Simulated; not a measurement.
# Sn wire along [110], 6 atoms a period, H-terminated: bands under strain, part 2 of 3

Wanted: the relaxed geometry and the bands of the Sn wire along [110], 6 atoms a period, H-terminated.

DFT PBE, plane waves, PAW; relaxation of a wire's period (the session's first sound run).

So far. Step 2 (Relaxation of atoms and period): The cell's length comes to 4.705 Å with spin left out.

### Step 3. The perfect wire

This step: DFT PBE, plane waves, PAW; bands of a perfect wire.

At the relaxed period the bands are computed along the axis; those that cross an energy going forward count the channels that a perfect wire would open there.

Input file input.yaml:

```yaml
crystal:
  lattice:
    - [13.808, 0.0, 0.0]
    - [0.0, 14.36, 0.0]
    - [0.0, 0.0, 4.7051096473]
  atoms:
    - { symbol: Sn, position: [0.437695795, 0.663980818, 0.0] }
    - { symbol: H, position: [0.519362705, 0.756061821, 0.0] }
    - { symbol: Sn, position: [0.552327807, 0.5, 0.0] }
    - { symbol: H, position: [0.265711143, 0.212079514, 0.5] }
    - { symbol: H, position: [0.237401863, 0.404286941, 0.5] }
    - { symbol: H, position: [0.265711143, 0.787920486, 0.5] }
    - { symbol: H, position: [0.237401863, 0.595713059, 0.5] }
    - { symbol: Sn, position: [0.325307912, 0.31835487, 0.5] }
    - { symbol: Sn, position: [0.325307912, 0.68164513, 0.5] }
    - { symbol: Sn, position: [0.668187575, 0.5, 0.5] }
    - { symbol: H, position: [0.743116512, 0.403119812, 0.5] }
    - { symbol: H, position: [0.743116512, 0.596880188, 0.5] }
    - { symbol: Sn, position: [0.437695795, 0.336019182, 0.0] }
    - { symbol: H, position: [0.519362705, 0.243938179, 0.0] }
kpoints:
  mp_grid: { grid: [1, 1, 18] }
  band_path: { path: ["Γ", Z], npoints: 90 }
scf:
  occupations: { method: fermi_dirac, width: 0.05 }
hamiltonian:
  xc: pbe
output:
  dos: { e_range: [-5, 4] }
  write_potential: true
  write_density: true
  volumetric_format: npy
```

Run with:

```console
$ dft run input.yaml --threads 4 --pin off --max-ram 16384MiB --backend cpu --events-out ev --progress --plain --runs-dir out
```

Numbers of over 12 decimals in the logs are rounded to 6 here.

What it wrote:

```text
[...]
Crystal: 14 atoms, lattice volume = 932.943 Å³
Basis set: ecut = 420 eV, 18191 PW (Γ)
Bands: 60, of which v1, the nominal top of the filled ones, is band 46 counted from 1 (45 counted from 0)
Symmetry: 4 space group operations
[...]
k-points: 10 of 18
[...]
SCF iter   1: F=—  HF=-36268.993129 eV  |F-HF|=—  |Δ(HF+E_count)|=         —  Δρ=1.06e-3  dr2=1.81e-2  ethr=1.77e-3  ⟨swp⟩=9.9  Hψ=2981  notcnv=0  defer=13
[...]
SCF iter   7: F=-36268.998277 eV  HF=-36268.998277 eV  |F-HF|=3.67e-8  |Δ(HF+E_count)|=   4.01e-7  Δρ=1.89e-6  dr2=7.21e-8  ethr=1.09e-10  ⟨swp⟩=13.4  Hψ=2698  notcnv=0
SCF 1 converged in 7 iterations: F = -36268.998277 eV  dr2 = 7.21e-8
[...]
NSCF: frozen V_eff on 91 k-points
WARN: The output density's exchange-correlation potential varies sharply where the density is thin. Do not read a vacuum level from v_tot or v_xc, or from such a field of the output density. On a cell that repeats whose density bears no net charge and no dipole along the vacuum's axis use v_es (v_loc + v_h of the components); under efield.dipole_correction with no amplitude use v_es + v_field, which holds any externa [...]
SCF converged after 7 iterations
Free energy (F): -36268.998277 eV
[...]
Internal energy: -36268.998277 eV  (E = F + TS)
E sigma→0 (E₀):  -36268.998277 eV
Entropy (-TS):   -0.000000 eV (-0.000 meV/atom)
Fermi energy:    -1.534727 eV
[...]
--- Band table (eV; the first three rows and the last of 10) ---
  k-point 0: bands = [... 42 lower, -3.2799, -3.2034, -2.7011, -2.3187, -0.7500, -0.5693, -0.4249, 0.8850, ... 10 higher]
  k-point 1: bands = [... 42 lower, -3.3741, -3.1320, -2.8509, -2.5106, -0.5407, -0.3792, -0.2588, 0.9070, ... 10 higher]
  k-point 2: bands = [... 42 lower, -3.4076, -3.1694, -3.1168, -2.8969, -0.1318, 0.0527, 0.1640, 0.9873, ... 10 higher]
  k-point 9: bands = [... 42 lower, -4.4693, -4.1838, -3.6012, -3.5848, 0.1734, 0.4729, 0.8293, 0.9553, ... 10 higher]
```

Run time: 64 s. Hardware: 4 threads of Intel Xeon Platinum 8259CL at 2.50GHz (Skylake/Cascade Lake), shared host; peak memory 3.1 GiB; 4 min of CPU time.

The column dr2 measures how far the density is from self-consistency, as an energy; F and HF (Harris–Foulkes) agree once it is small.

Numbers from this step:

| Quantity | Value |
| --- | --- |
| band gap | 1.569 eV |

The electronic bands at the labelled points (eV, zero at the Fermi level):

```tsv
point	band 43	band 44	band 45	band 46	band 47	band 48	band 49	band 50
Γ	-1.75	-1.67	-1.17	-0.78	0.78	0.97	1.11	2.42
halfway	-2.51	-2.22	-1.91	-1.73	1.88	2.17	2.33	2.79
Z	-2.93	-2.65	-2.07	-2.05	1.71	2.01	2.36	2.49
```

The gap is 1.57 eV, with spin left out.

The path shows a direct gap of 1.57 eV (valence top at Γ, conduction bottom at Γ).

### Step 4. Strain along the wire, period over the relaxed period 0.96, k-mesh 1×1×14

This step: DFT PBE, plane waves, PAW; relaxation at a fixed period.

The period is set to 0.96 times the relaxed one and the atoms relax within it: strain changes bond lengths and angles, which shifts the bands against each other. Against the first PBE run of this kind, the mesh along the wire has 14 points against 18.

The cell differs from the one that the last finished run ended in (c 4.705 → 4.517 Å).

Edit input.yaml of step 3 so:

```diff
@@ -4,3 +4,3 @@
     - [0.0, 14.36, 0.0]
-    - [0.0, 0.0, 4.7051096473]
+    - [0.0, 0.0, 4.5169052614]
   atoms:
@@ -21,3 +21,3 @@
 kpoints:
-  mp_grid: { grid: [1, 1, 18] }
+  mp_grid: { grid: [1, 1, 14] }
   band_path: { path: ["Γ", Z], npoints: 90 }
@@ -27,6 +27,6 @@
   xc: pbe
+relax:
+  max_steps: 40
+  f_tol: 0.02
 output:
-  dos: { e_range: [-5, 4] }
-  write_potential: true
-  write_density: true
-  volumetric_format: npy
+  stress: true
```

What it wrote:

```text
Warning: output.stress: scf.convergence.dr2_threshold = 1e-7 eV (the SCF's general default) is looser than the 1.4e-9 eV advised for a printed stress (1e-10 eV for each atom of the cell: 14). What an SCF threshold leaves in a stress goes as its square root, and in the free energy as the threshold itself, and one threshold admits the most on a small cell: [figures from the program's tests cut] Every solve of this run  [...]
[...]
Crystal: 14 atoms, lattice volume = 895.625 Å³
Basis set: ecut = 420 eV, 17507 PW (Γ), exchange–correlation on 192×192×64 points (8 copies of the dense FFT grid, shifted against one another)
Bands: 60, of which v1, the nominal top of the filled ones, is band 46 counted from 1 (45 counted from 0)
Symmetry: 4 space group operations
[...]
k-points: 8 of 14
[...]
SCF iter   1: F=—  HF=-36268.861864 eV  |F-HF|=—  |Δ(HF+E_count)|=         —  Δρ=1.01e-3  dr2=1.73e-2  ethr=1.77e-3  ⟨swp⟩=9.6  Hψ=2370  notcnv=0  defer=8
[...]
SCF iter   6: F=-36268.867075 eV  HF=-36268.867074 eV  |F-HF|=1.02e-7  |Δ(HF+E_count)|=   2.96e-6  Δρ=7.51e-6  dr2=9.74e-7  ethr=8.35e-9  ⟨swp⟩=3.1  Hψ=1527  notcnv=0
SCF 1 converged in 6 iterations: F = -36268.867075 eV  dr2 = 9.74e-7
[...]
relax step   1: F+E_penalty+E_count = -36268.86707457 eV  Δ(F+E_penalty+E_count) = +0.000e0 eV  max|allowed force component| = 4.378e-1 eV/Å  Δτ_max = 0.0000 Å  (6 SCF iters, dr2 threshold 1.00e-5 eV, accepted)
[...]
SCF iter   7: F=-36268.637757 eV  HF=-36268.637756 eV  |F-HF|=2.70e-7  |Δ(HF+E_count)|=   8.54e-7  Δρ=8.87e-6  dr2=1.25e-6  ethr=1.30e-8  ⟨swp⟩=5.1  Hψ=1450  notcnv=0
SCF 2 converged in 7 iterations: F = -36268.637757 eV  dr2 = 1.25e-6
[...]
relax step   2: F+E_penalty+E_count = -36268.63775673 eV  Δ(F+E_penalty+E_count) = +2.293e-1 eV  max|allowed force component| = 1.126e0 eV/Å  Δτ_max = 0.1949 Å  (7 SCF iters, dr2 threshold 1.20e-5 eV, rejected (line search))
SCF iter   1: F=—  HF=-36268.941477 eV  |F-HF|=—  |Δ(HF+E_count)|=         —  Δρ=5.96e-3  dr2=1.90e-1  ethr=2.31e-3  ⟨swp⟩=5.1  Hψ=1419  notcnv=0  defer=21
[...]
SCF iter   9: F=-36268.909607 eV  HF=-36268.909607 eV  |F-HF|=1.09e-10  |Δ(HF+E_count)|=   4.77e-9  Δρ=6.31e-7  dr2=5.75e-9  ethr=1.09e-10  ⟨swp⟩=5.0  Hψ=1390  notcnv=0
SCF 3 converged in 9 iterations: F = -36268.909607 eV  dr2 = 5.75e-9
relax step   3: F+E_penalty+E_count = -36268.90960717 eV  Δ(F+E_penalty+E_count) = -4.253e-2 eV  max|allowed force component| = 4.431e-2 eV/Å  Δτ_max = 0.0661 Å  (9 SCF iters, accepted)
[...]
relax step   4: F+E_penalty+E_count = -36268.88935316 eV  Δ(F+E_penalty+E_count) = +2.025e-2 eV  max|allowed force component| = 1.759e-1 eV/Å  Δτ_max = 0.0519 Å  (7 SCF iters, rejected (line search))
SCF iter   1: F=—  HF=-36268.917991 eV  |F-HF|=—  |Δ(HF+E_count)|=         —  Δρ=1.97e-3  dr2=2.78e-2  ethr=3.00e-4  ⟨swp⟩=5.6  Hψ=1211  notcnv=0  defer=56
[...]
SCF iter   7: F=-36268.910268 eV  HF=-36268.910268 eV  |F-HF|=1.97e-8  |Δ(HF+E_count)|=   7.50e-8  Δρ=1.82e-6  dr2=6.84e-8  ethr=1.09e-10  ⟨swp⟩=5.6  Hψ=1714  notcnv=0
SCF 5 converged in 7 iterations: F = -36268.910268 eV  dr2 = 6.84e-8
relax step   5: F+E_penalty+E_count = -36268.91026820 eV  Δ(F+E_penalty+E_count) = -6.610e-4 eV  max|allowed force component| = 2.946e-3 eV/Å  Δτ_max = 0.0082 Å  (7 SCF iters, accepted)
[...]
the band table was solved once a step of the walk had ended and its energy, with any forces and stress, was formed, with the checks that follow a solve (2897 applications of the Hamiltonian). They found nothing against the state; the energy, forces and stress were not computed again (output.eigenvalues in the input reference)
[...]
SCF converged after 7 iterations
Free energy (F): -36268.910268 eV
[...]
Internal energy: -36268.910268 eV  (E = F + TS)
E sigma→0 (E₀):  -36268.910268 eV
Entropy (-TS):   -0.000000 eV (-0.000 meV/atom)
Fermi energy:    -1.088886 eV
[...]
--- Forces (eV/Å), atoms counted from 1 ---
  atom   1  Sn     0.00092425     0.00097060     0.00000000
  atom   2  H      0.00034379     0.00126599     0.00000000
  atom   3  Sn     0.00066987     0.00000000     0.00000000
  atom   4  H     -0.00101502    -0.00220375     0.00000000
  atom   5  H     -0.00020723     0.00294650     0.00000000
  atom   6  H     -0.00101502     0.00220375     0.00000000
  atom   7  H     -0.00020723    -0.00294650     0.00000000
  atom   8  Sn    -0.00052340     0.00079194     0.00000000
  atom   9  Sn    -0.00052340    -0.00079194     0.00000000
  atom  10  Sn    -0.00001136     0.00000000     0.00000000
  atom  11  H      0.00016116    -0.00075672     0.00000000
  atom  12  H      0.00016116     0.00075672     0.00000000
  atom  13  Sn     0.00092425    -0.00097060     0.00000000
  atom  14  H      0.00034379    -0.00126599     0.00000000
  max |Σ_I F_I| component: 2.56e-5 eV/Å
--- Stress (GPa, compression-positive) ---
        0.001977       0.000000       0.000000
        0.000000       0.005637       0.000000
        0.000000       0.000000       0.775331
  P = ⅓ Tr σ = 0.2610 GPa (2.610 kbar)
--- Band table (eV; the first three rows and the last of 8) ---
  k-point 0: bands = [... 42 lower, -3.2662, -2.7809, -2.2815, -1.8979, -0.2792, -0.0476, 0.1323, 0.9572, ... 10 higher]
  k-point 1: bands = [... 42 lower, -3.3488, -2.9053, -2.5594, -2.2352, 0.0075, 0.2443, 0.4328, 1.0360, ... 10 higher]
  k-point 2: bands = [... 42 lower, -3.3809, -3.0878, -3.0545, -2.8339, 0.3504, 0.7100, 1.0092, 1.1698, ... 10 higher]
  k-point 7: bands = [... 42 lower, -4.4369, -4.1454, -3.5801, -3.4940, 0.2152, 0.4998, 0.9083, 0.9909, ... 10 higher]
--- Relaxed structure (5 steps of the walk, 3 accepted, 0 SCFs on fresh bases) ---
  F+E_penalty+E_count = -36268.91026820 eV   max|allowed force component| = 2.946e-3 eV/Å
  atoms:
    - { symbol: Sn, position: [0.439294, 0.664524, 0.0] }
    - { symbol: H, position: [0.520914, 0.756431, 0.0] }
    - { symbol: Sn, position: [0.552196, 0.5, 0.0] }
    - { symbol: H, position: [0.262165, 0.211350, 0.500000] }
    - { symbol: H, position: [0.234341, 0.403332, 0.500000] }
    - { symbol: H, position: [0.262165, 0.788650, 0.500000] }
    - { symbol: H, position: [0.234341, 0.596668, 0.500000] }
    - { symbol: Sn, position: [0.321816, 0.317319, 0.500000] }
    - { symbol: Sn, position: [0.321816, 0.682681, 0.500000] }
    - { symbol: Sn, position: [0.673118, 0.5, 0.500000] }
    - { symbol: H, position: [0.747666, 0.403027, 0.500000] }
    - { symbol: H, position: [0.747666, 0.596973, 0.500000] }
    - { symbol: Sn, position: [0.439294, 0.335476, 0.0] }
    - { symbol: H, position: [0.520914, 0.243569, 0.0] }
```

It took 83 s on 4 threads; peak memory 3.1 GiB.

The steps of the relaxation:

```tsv
step	energy less that of the first step (eV)	largest force component (eV/Å)
1	0.0000	0.4378
2	0.2293	1.1258
3	-0.0425	0.0443
4	-0.0223	0.1759
5	-0.0432	0.0029
```

Relaxation steps 2, 4 were tried and not accepted.

The run keeps the 4 symmetry operations that it works with, so distortions that break them were not tested.

The atoms that moved most (Å):

```tsv
atom	dx	dy	dz	length
Sn10	0.068	0.000	0.000	0.068
H12	0.063	0.001	0.000	0.063
H11	0.063	-0.001	0.000	0.063
Sn9	-0.048	0.015	0.000	0.050
Sn8	-0.048	-0.015	0.000	0.050
H6	-0.049	0.010	0.000	0.050
H4	-0.049	-0.010	0.000	0.050
H5	-0.042	-0.014	0.000	0.044
```

Final coordinates:

```xyz
14
Lattice="13.8080 0.0000 0.0000 0.0000 14.3600 0.0000 0.0000 0.0000 4.5169" Properties=species:S:1:pos:R:3
Sn    6.0658    9.5426    0.0000
H     7.1928   10.8623    0.0000
Sn    7.6247    7.1800    0.0000
H     3.6200    3.0350    2.2585
H     3.2358    5.7919    2.2585
H     3.6200   11.3250    2.2585
H     3.2358    8.5681    2.2585
Sn    4.4436    4.5567    2.2585
Sn    4.4436    9.8033    2.2585
Sn    9.2944    7.1800    2.2585
H    10.3238    5.7875    2.2585
H    10.3238    8.5725    2.2585
Sn    6.0658    4.8174    0.0000
H     7.1928    3.4977    0.0000
```

This step gave:

| Quantity | Value |
| --- | --- |
| band gap | 1.619 eV |

The electronic bands at the labelled points (eV, zero at the Fermi level):

```tsv
point	band 43	band 44	band 45	band 46	band 47	band 48	band 49	band 50
Γ	-2.18	-1.69	-1.19	-0.81	0.81	1.04	1.22	2.05
halfway	-2.80	-2.51	-2.29	-2.14	1.53	1.83	2.00	2.47
Z	-3.35	-3.06	-2.49	-2.41	1.30	1.59	2.00	2.08
```

The gap is 1.62 eV, against 1.57 eV under PBE at the relaxed period.

### Step 5. At a strained period, period over the relaxed period 0.98, k-mesh 1×1×14

The period is set to 0.98 times the relaxed one and the atoms relax within it: strain changes bond lengths and angles, which shifts the bands against each other. Against the first PBE run of this kind, the mesh along the wire has 14 points against 18.

The cell differs from the one that the last finished run ended in (c 4.517 → 4.611 Å).

Edit input.yaml of step 4 so:

```diff
@@ -4,3 +4,3 @@
     - [0.0, 14.36, 0.0]
-    - [0.0, 0.0, 4.5169052614]
+    - [0.0, 0.0, 4.6110074544]
   atoms:
```

What it wrote:

```text
[...]
Crystal: 14 atoms, lattice volume = 914.284 Å³
Basis set: ecut = 420 eV, 17899 PW (Γ), exchange–correlation on 192×192×64 points (8 copies of the dense FFT grid, shifted against one another)
Bands: 60, of which v1, the nominal top of the filled ones, is band 46 counted from 1 (45 counted from 0)
Symmetry: 4 space group operations
[...]
- { symbol: H, position: [0.263835, 0.788197, 0.5] }
    - { symbol: H, position: [0.235792, 0.596464, 0.5] }
    - { symbol: Sn, position: [0.323647, 0.317774, 0.5] }
    - { symbol: Sn, position: [0.323647, 0.682226, 0.5] }
    - { symbol: Sn, position: [0.670589, 0.5, 0.5] }
    - { symbol: H, position: [0.745396, 0.403129, 0.5] }
    - { symbol: H, position: [0.745396, 0.596871, 0.5] }
    - { symbol: Sn, position: [0.438527, 0.335665, 0.0] }
    - { symbol: H, position: [0.520240, 0.243733, 0.0] }
[key lines of the parts left out:]
SCF converged after 6 iterations
Free energy (F): -36268.976765 eV
Fermi energy:    -1.317670 eV
P = ⅓ Tr σ = 0.1258 GPa (1.258 kbar)
```

Elapsed: 82 s, on 4 threads; peak memory 3.1 GiB; 5.3 min of CPU time.

Relaxation path:

```tsv
step	energy less that of the first step (eV)	largest force component (eV/Å)
1	0.0000	0.2003
2	0.0786	0.6457
3	-0.0097	0.0239
4	-0.0077	0.0583
5	-0.0098	0.0021
```

Relaxation steps 2, 4 were tried and not accepted.

The run keeps the 4 symmetry operations that it works with, so distortions that break them were not tested.

The atoms that moved most (Å):

```tsv
atom	dx	dy	dz	length
Sn10	0.033	0.000	0.000	0.033
H11	0.031	0.000	0.000	0.031
H12	0.031	0.000	0.000	0.031
H4	-0.026	-0.004	0.000	0.026
H6	-0.026	0.004	0.000	0.026
H5	-0.022	-0.011	0.000	0.025
H7	-0.022	0.011	0.000	0.025
Sn9	-0.023	0.008	0.000	0.024
```

Final coordinates:

```xyz
14
Lattice="13.8080 0.0000 0.0000 0.0000 14.3600 0.0000 0.0000 0.0000 4.6110" Properties=species:S:1:pos:R:3
Sn    6.0552    9.5399    0.0000
H     7.1835   10.8600    0.0000
Sn    7.6254    7.1800    0.0000
H     3.6430    3.0415    2.3055
H     3.2558    5.7948    2.3055
H     3.6430   11.3185    2.3055
H     3.2558    8.5652    2.3055
Sn    4.4689    4.5632    2.3055
Sn    4.4689    9.7968    2.3055
Sn    9.2595    7.1800    2.3055
H    10.2924    5.7889    2.3055
H    10.2924    8.5711    2.3055
Sn    6.0552    4.8201    0.0000
H     7.1835    3.5000    0.0000
```

The gap is 1.61 eV, against 1.57 eV under PBE at the relaxed period.

### Step 6. At a strained period, period over the relaxed period 1.02, k-mesh 1×1×13

The period is set to 1.02 times the relaxed one and the atoms relax within it: strain changes bond lengths and angles, which shifts the bands against each other. Against the first PBE run of this kind, the mesh along the wire has 13 points against 18.

The cell differs from the one that the last finished run ended in (c 4.611 → 4.799 Å).

Edit input.yaml of step 5 so:

```diff
@@ -4,3 +4,3 @@
     - [0.0, 14.36, 0.0]
-    - [0.0, 0.0, 4.6110074544]
+    - [0.0, 0.0, 4.7992118403]
   atoms:
@@ -21,3 +21,3 @@
 kpoints:
-  mp_grid: { grid: [1, 1, 14] }
+  mp_grid: { grid: [1, 1, 13] }
   band_path: { path: ["Γ", Z], npoints: 90 }
```

What it wrote:

```text
[...]
Crystal: 14 atoms, lattice volume = 951.602 Å³
Basis set: ecut = 420 eV, 18545 PW (Γ), exchange–correlation on 192×192×72 points (8 copies of the dense FFT grid, shifted against one another)
Bands: 60, of which v1, the nominal top of the filled ones, is band 46 counted from 1 (45 counted from 0)
Symmetry: 4 space group operations
[...]
- { symbol: H, position: [0.238765, 0.596045, 0.500000] }
    - { symbol: Sn, position: [0.327276, 0.318610, 0.500000] }
    - { symbol: Sn, position: [0.327276, 0.681390, 0.500000] }
    - { symbol: Sn, position: [0.665460, 0.5, 0.500000] }
    - { symbol: H, position: [0.740829, 0.403361, 0.500000] }
    - { symbol: H, position: [0.740829, 0.596639, 0.500000] }
    - { symbol: Sn, position: [0.437100, 0.335968, 0.0] }
    - { symbol: H, position: [0.518975, 0.243983, 0.0] }
[key lines of the parts left out:]
SCF converged after 7 iterations
Free energy (F): -36268.978788 eV
Fermi energy:    -1.745094 eV
P = ⅓ Tr σ = -0.1104 GPa (-1.104 kbar)
```

The job ended after 87 s (4 threads; peak memory 3.3 GiB; 5.7 min of CPU time).

The steps of the relaxation:

```tsv
step	energy less that of the first step (eV)	largest force component (eV/Å)
1	0.0000	0.1736
2	0.1365	0.8196
3	-0.0084	0.0432
4	-0.0040	0.0877
5	-0.0088	0.0014
```

Relaxation steps 2, 4 were tried and not accepted.

The run keeps the 4 symmetry operations that it works with, so distortions that break them were not tested.

The atoms that moved most (Å):

```tsv
atom	dx	dy	dz	length
Sn10	-0.038	0.000	0.000	0.038
H11	-0.032	0.003	0.000	0.032
H12	-0.032	-0.003	0.000	0.032
Sn8	0.027	0.004	0.000	0.027
Sn9	0.027	-0.004	0.000	0.027
H6	0.019	-0.008	0.000	0.021
H4	0.019	0.008	0.000	0.021
H7	0.019	0.005	0.000	0.019
```

Final coordinates:

```xyz
14
Lattice="13.8080 0.0000 0.0000 0.0000 14.3600 0.0000 0.0000 0.0000 4.7992" Properties=species:S:1:pos:R:3
Sn    6.0355    9.5355    0.0000
H     7.1660   10.8564    0.0000
Sn    7.6238    7.1800    0.0000
H     3.6883    3.0538    2.3996
H     3.2969    5.8008    2.3996
H     3.6883   11.3062    2.3996
H     3.2969    8.5592    2.3996
Sn    4.5190    4.5752    2.3996
Sn    4.5190    9.7848    2.3996
Sn    9.1887    7.1800    2.3996
H    10.2294    5.7923    2.3996
H    10.2294    8.5677    2.3996
Sn    6.0355    4.8245    0.0000
H     7.1660    3.5036    0.0000
```

Electronic bands along the path, in eV, zero at the Fermi level:

```tsv
point	band 43	band 44	band 45	band 46	band 47	band 48	band 49	band 50
Γ	-1.64	-1.55	-1.14	-0.76	0.76	0.92	1.06	2.59
halfway	-2.37	-2.07	-1.73	-1.53	2.02	2.32	2.46	2.89
Z	-2.75	-2.46	-1.88	-1.86	1.90	2.20	2.54	2.67
```

The gap is 1.51 eV, against 1.57 eV under PBE at the relaxed period.

(Continued in part 3 of 3.)

[Logs are printed without paths, hosts, clocks, repeated set-up lines and the standing remarks that a program may print on its own settings, such as how far it seeks lower states.]

[Hosts, paths, dates, database ids (printed as entryN), source tags and the programs' standing remarks are cut or masked in the printed files.]
